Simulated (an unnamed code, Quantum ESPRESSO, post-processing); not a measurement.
# Ballistic transmission: vacuum gap of 4.0 Å between two Pb(111) faces, part 4 of 4

How well does the junction conduct in the ballistic limit? It is: vacuum gap of 4.0 Å between two Pb(111) faces.

Quantum ESPRESSO 7.5; plane-wave DFT, PBE, GBRV ultrasoft pseudopotentials; cross-check by the unnamed code with PAW datasets.

So far. Step 3 (Transmission with pwcond.x): At no point does T exceed the number of channels. Step 5 (Transmission with pwcond.x, with ikind = 2): The message: “init_orbitals (1): Too big atomic spheres”. ikind = 2 asks for a second, right-hand lead, for which no boundary (bdr) or run was given; ikind = 1 fits one lead on both sides.

**6. Cross-check with the unnamed code**

A second code with its own PAW datasets, on the same atoms.

Level of this step: plane-wave DFT, PBE, unnamed-code PAW (unnamed code).

The input, input.yaml:

```yaml
crystal:
  lattice:
    - [3.5567471094, 0.0, 0.0]
    - [1.7783735547, 3.0802333515, 0.0]
    - [0.0, 0.0, 35.9447903943]
  atoms:
    - { symbol: Pb, position: [0.0, 0.0, 0.0] }
    - { symbol: Pb, position: [0.333333333, 0.333333333, 0.0807925661] }
    - { symbol: Pb, position: [0.666666667, 0.666666667, 0.1615851322] }
    - { symbol: Pb, position: [0.0, 0.0, 0.2423776983] }
    - { symbol: Pb, position: [0.333333333, 0.333333333, 0.3231702644] }
    - { symbol: Pb, position: [0.666666667, 0.666666667, 0.4039628305] }
    - { symbol: Pb, position: [0.0, 0.0, 0.5152446034] }
    - { symbol: Pb, position: [0.333333333, 0.333333333, 0.5960371695] }
    - { symbol: Pb, position: [0.666666667, 0.666666667, 0.6768297356] }
    - { symbol: Pb, position: [0.0, 0.0, 0.7576223017] }
    - { symbol: Pb, position: [0.333333333, 0.333333333, 0.8384148678] }
    - { symbol: Pb, position: [0.666666667, 0.666666667, 0.9192074339] }
kpoints:
  mp_grid: { grid: [8, 8, 1] }
hamiltonian:
  xc: pbe
scf:
  occupations: { method: fermi_dirac, width: 0.1 }
  convergence: { dr2_threshold: 1.0e-08 }
output:
  transmission: { leads: [[0, 3]], e_range: [-0.4, 0.4], de: 0.4, kmesh: [12, 12] }
  write_potential: true
  write_density: true
  volumetric_format: npy
```

Started as:

```
> dft run input.yaml --threads 4 --pin off --max-ram 8192MiB --backend cpu --events-out ev --progress --plain --runs-dir out
```

Numbers of over 12 decimals in the logs are rounded to 6 here.

Output:

```text
Engine: dft, aarch64-unknown-linux-gnu
Pseudopotentials: kind: paw
Pseudopotential: Pb, paw, valence charge 14, recommended cutoff 420 eV (normal), Pb.paw
Functional definition: PBE
  parameter kappa = 0.804
  parameter beta = 0.066725
  exchange = pbe_x(kappa = kappa, mu = beta*pi^2/3)
  correlation = pbe_c(beta = beta)
Crystal: 12 atoms, lattice volume = 393.797 Å³
Basis set: ecut = 420 eV, 7579 PW (Γ)
Bands: 101, of which v1, the nominal top of the filled ones, is band 84 counted from 1 (83 counted from 0)
Symmetry: 12 space group operations
Space group: P-3m1 (ITA 164), of the structure as read, at distance tolerance 7.3e-5 Å
k-points: 10 of 64
Non-local potential: Pb, projectors of the file, l = 0: 2, l = 1: 2, l = 2: 2, l = 3: 2
PAW form: soft (Blöchl's): semilocal exchange-correlation on the pseudo side does not see the compensation charge
PAW one-centre angular grid: Pb, 590 points (default); XC on 64 Gauss nodes
Initial density: superposition of atomic densities (neutral atoms: chi_scale 0, normalization atom), corrected by the library's trained network
Initial wavefunctions: pseudopotential atomic-orbital guess
Functional: x = pbe(κ = 0.804, μ = 0.219515), c = pbe(β = 0.066725)
SCF iter   1: F=—  HF=-142876.923031 eV  |F-HF|=—  |Δ(HF+E_count)|=         —  Δρ=6.34e-4  dr2=7.48e-3  ethr=1.77e-3  ⟨swp⟩=7.4  Hψ=4467  notcnv=0  defer=1
preconditioner: auto → Kerker (q_TF=auto, 2.367 Å⁻¹)  [metal: Δε(μ)=0.051 eV  Ē_g=15.878 eV  σ=0.100 eV  W_gap=0.13  n_scr=104 (ndim 8)  ℏωp=24.3 eV  f_vac=0.002  D(μ)=6.33/eV (n_scr^D=18)]
SCF iter   2: F=—  HF=-142876.926152 eV  |F-HF|=—  |Δ(HF+E_count)|=   3.12e-3  Δρ=4.32e-4  dr2=3.04e-3  ethr=4.45e-6  ⟨swp⟩=2.0  Hψ=1869  notcnv=0  defer=5
SCF iter   3: F=—  HF=-142876.926242 eV  |F-HF|=—  |Δ(HF+E_count)|=   9.00e-5  Δρ=1.07e-4  dr2=1.14e-4  ethr=1.81e-6  ⟨swp⟩=1.8  Hψ=1061  notcnv=0  defer=5
SCF iter   4: F=—  HF=-142876.926238 eV  |F-HF|=—  |Δ(HF+E_count)|=   4.00e-6  Δρ=5.75e-5  dr2=4.39e-5  ethr=6.79e-8  ⟨swp⟩=2.0  Hψ=1099  notcnv=0  defer=5
SCF iter   5: F=—  HF=-142876.926212 eV  |F-HF|=—  |Δ(HF+E_count)|=   2.53e-5  Δρ=1.53e-5  dr2=1.19e-5  ethr=2.61e-8  ⟨swp⟩=2.0  Hψ=1137  notcnv=0  defer=5
SCF iter   6: F=—  HF=-142876.926506 eV  |F-HF|=—  |Δ(HF+E_count)|=   2.94e-4  Δρ=1.69e-5  dr2=3.30e-6  ethr=7.10e-9  ⟨swp⟩=1.1  Hψ=977  notcnv=0  defer=5
SCF iter   7: F=—  HF=-142876.926506 eV  |F-HF|=—  |Δ(HF+E_count)|=   1.17e-7  Δρ=3.77e-6  dr2=6.68e-7  ethr=1.97e-9  ⟨swp⟩=1.7  Hψ=1326  notcnv=0  defer=5
SCF iter   8: F=—  HF=-142876.926506 eV  |F-HF|=—  |Δ(HF+E_count)|=   4.55e-8  Δρ=1.64e-6  dr2=1.02e-7  ethr=3.98e-10  ⟨swp⟩=1.6  Hψ=1019  notcnv=0  defer=5
SCF iter   9: F=-142876.926506 eV  HF=-142876.926506 eV  |F-HF|=1.98e-9  |Δ(HF+E_count)|=  5.82e-10  Δρ=6.16e-7  dr2=3.78e-9  ethr=5.95e-12  ⟨swp⟩=6.3  Hψ=3487  notcnv=0
SCF 1 converged in 9 iterations: F = -142876.926506 eV  dr2 = 3.78e-9
  greatest PAW one-centre occupation: 0.979 electrons in one spin orbital (limit 2), on the Pb atom at site 6 (counted from 0), in its partial waves of l = 2
transmission: 86 of 855 steps passed
transmission: 172 of 855 steps passed
[...]
transmission: 855 of 855 steps passed
SCF converged after 9 iterations
Free energy (F): -142876.926506 eV
Harris-Foulkes:  -142876.926506 eV  (|F-HF|=1.98e-9)
Internal energy: -142876.721136 eV  (E = F + TS)
E sigma→0 (E₀):  -142876.823821 eV
Entropy (-TS):   -0.205370 eV (-17.114 meV/atom)
Fermi energy:    9.905370 eV
--- Per-component energies (eV) ---
  E_band       = -622.924990
  E_kinetic    = 3458.532759
  E_local      = -14086.031580  (includes V_loc(G=0)·N_el)
  E_nonlocal   = 4194.369772
  E_hartree    = 5705.001936
  E_xc         = -2645.471076
  E_vxc        = -1584.618696  (∫ρ·V_xc dr)
  E_paw        = -124865.714908  (= ΣΔE_a)
  E_vpaw       = -4015.180479  (= ΣTr[D̂ρ^β])
  E_aug_tail   = 0.000570  (compensation charges beyond the density's cutoff)
  E_ewald      = -14637.408608
  E_smearing   = -0.205370  (= −TS)
  E_closure    = 0.000000  (closes the sum)
  Σ components = -142876.926506   (vs F -142876.926506, Δ=0.00e0)
--- Band table (eV; the first three rows and the last of 10) ---
  k-point 0: bands = [... 80 lower, 12.6967, 14.6708, 15.1371, 15.1741, 15.1741, 15.2403, 15.2403, 15.3449, ... 13 higher]
  k-point 1: bands = [... 80 lower, 12.6003, 12.8689, 12.9556, 13.1208, 13.2965, 13.5489, 13.7182, 13.9553, ... 13 higher]
  k-point 2: bands = [... 80 lower, 10.1465, 10.1877, 10.3971, 10.5754, 10.9024, 11.3408, 11.5806, 11.7305, ... 13 higher]
  k-point 9: bands = [... 80 lower, 7.8728, 7.9797, 8.0730, 8.1449, 8.7686, 8.9691, 9.0970, 9.1121, ... 13 higher]
--- Transmission ---
  basis      : 91 plane waves across, 45 finite elements along
  points     : 19, standing for a mesh of 12 x 12
  energies   : 3 from -0.400000 to 0.400000 eV about the Fermi level, 0.400000 eV apart; the leads are filled to 0.000000 eV, and channels, transmission and decay are at 0.000000 eV
  crystal 0  : Pb3, at the sites [0, 3], period 8.7122 Å, over 34.85 Å; its Hamiltonian steps by up to 170.1 meV: too much for a lead, lay more layers or, if its atoms are ordered, name the step of that order
    offset         : up to 0.0000 Å between an atom of the period and one for which it stands
    channels       : 1.340278e0 a spin
    conductance    : none, the energies end too early or step too widely for 300 K: set another output.transmission.e_range or a lower de, or, where they end at an eighth of basis.ecutwfc, a higher one
    slowest decay  : 0.0456 /Å at (-0.3333, 0.3333)
  junction   : crystal 0 to crystal 0, -1.45 to 25.78 Å
    transmission   : 6.641570e-1 a spin
    conductance    : none, the energies end too early or step too widely for 300 K: set another output.transmission.e_range or a lower de, or, where they end at an eighth of basis.ecutwfc, a higher one
```

The job ended after 21 s (4 threads of Arm Neoverse V2, shared host; peak memory 1.1 GiB; 79 s of CPU time).

This step gave:

- free energy: -142876.9265 eV
- energy at zero smearing: -142876.8238 eV
- smearing term TS: 0.2054 eV
- Fermi energy: 9.905 eV
- symmetry operations: 12
- transmission at the Fermi level, one spin: 0.6642
- step of the lead's Hamiltonian over a period: 170.1 meV

Per spin; mean over the k mesh across the current. Transmission, zone mean against energy, zero at the Fermi level:

```tsv
energy (eV)	transmission, zone mean
-0.400	0.609
0.000	0.664
0.400	0.684
```

Per spin; mean over the k mesh across the current. The open channels, zone mean by energy, zero at the Fermi level:

```tsv
energy (eV)	open channels, zone mean
-0.400	1.26
0.000	1.34
0.400	1.30
```

The unnamed code finds T = 0.664 against pwcond's 0.660.

**7. All levels side by side**

All levels:

```tsv
step	T at the Fermi level (per spin)	conductance (G0)	r.m.s. T(E) from the first	CPU time of the step (s)	peak memory (GiB)
unnamed code	0.6642	-	0	79.34	1.137
pwcond	0.6595	0.6595	0.007509	-	-
pwcond, changed setting	0.6592	0.6592	0.004057	-	-
```

Per spin; mean over the k mesh across the current. Table of transmission, zone mean by energy, zero at the Fermi level:

```tsv
energy (eV)	unnamed code	pwcond	pwcond, changed setting
-0.400	0.609	0.597	0.604
0.000	0.664	0.660	0.659
0.400	0.684	0.683	0.682
```

**8. Worked from the printed numbers**

The Landauer sum over the mesh, Σ w T = 0.0833 × 0.862 + 0.0833 × 0.836 + 0.0833 × 0.763 + … = 0.6595.

G = 0.66 × 77.48 µS = 51.1 µS a cell. Times the area of 10.956 Å², the resistance-area product is A/G = 2.14 fΩ m², the leads' contact resistance included.

Free electrons at 4 an atom (3 atoms in 95.4 Å³) have k_F = 1.550 1/Å and offer A k_F²/4π = 2.09 channels per spin; the lead has 1.34 on this mesh.

**9. Results**

```
conductance from T at the Fermi level, a cell (G₀ = 2e²/h) : 0.660 G₀
conductance per area                                       : 466 S/μm²
lead channels per spin                                     : 1.34
the same conductance by unnamed                            : 0.664 G₀
```

The junction conducts 0.660 G₀ a cell at the Fermi level (PBE, GBRV ultrasoft). At the Fermi level the junction passes 49 % of what the leads offer. At the Fermi level pwcond and the unnamed code differ by 0.69 %, a close match. The unnamed code finds a step of 170 meV across the lead's period inside the junction cell: the lead is too short to be bulk-like, which bears on both codes. The mean rests on 19 distinct points, the heaviest weighing 0.08, and the mesh was not tested, so even the second digit is unsure. Over -0.4 to 0.4 eV, T lies between 0.60 and 0.68 per spin. The geometry is as built, not relaxed, and the leads are short. Semilocal functionals lack the image potential in a vacuum gap. Spin-orbit coupling is left out; depending on the atoms that carry the levels of interest, it can split and shift them by tenths of an eV to an eV or more.

[Logs are printed without paths, hosts, clocks, repeated set-up lines and the standing remarks that a program may print on its own settings, such as how far it seeks lower states.]

[Hosts, paths, dates, database ids (printed as entryN), source tags and the programs' standing remarks are cut or masked in the printed files.]

[Maps of the electrostatic potential energy from the unnamed code leave out the sawtooth potential of an applied field or a dipole correction, so their vacuum need not be flat; planar profiles and work functions include it.]
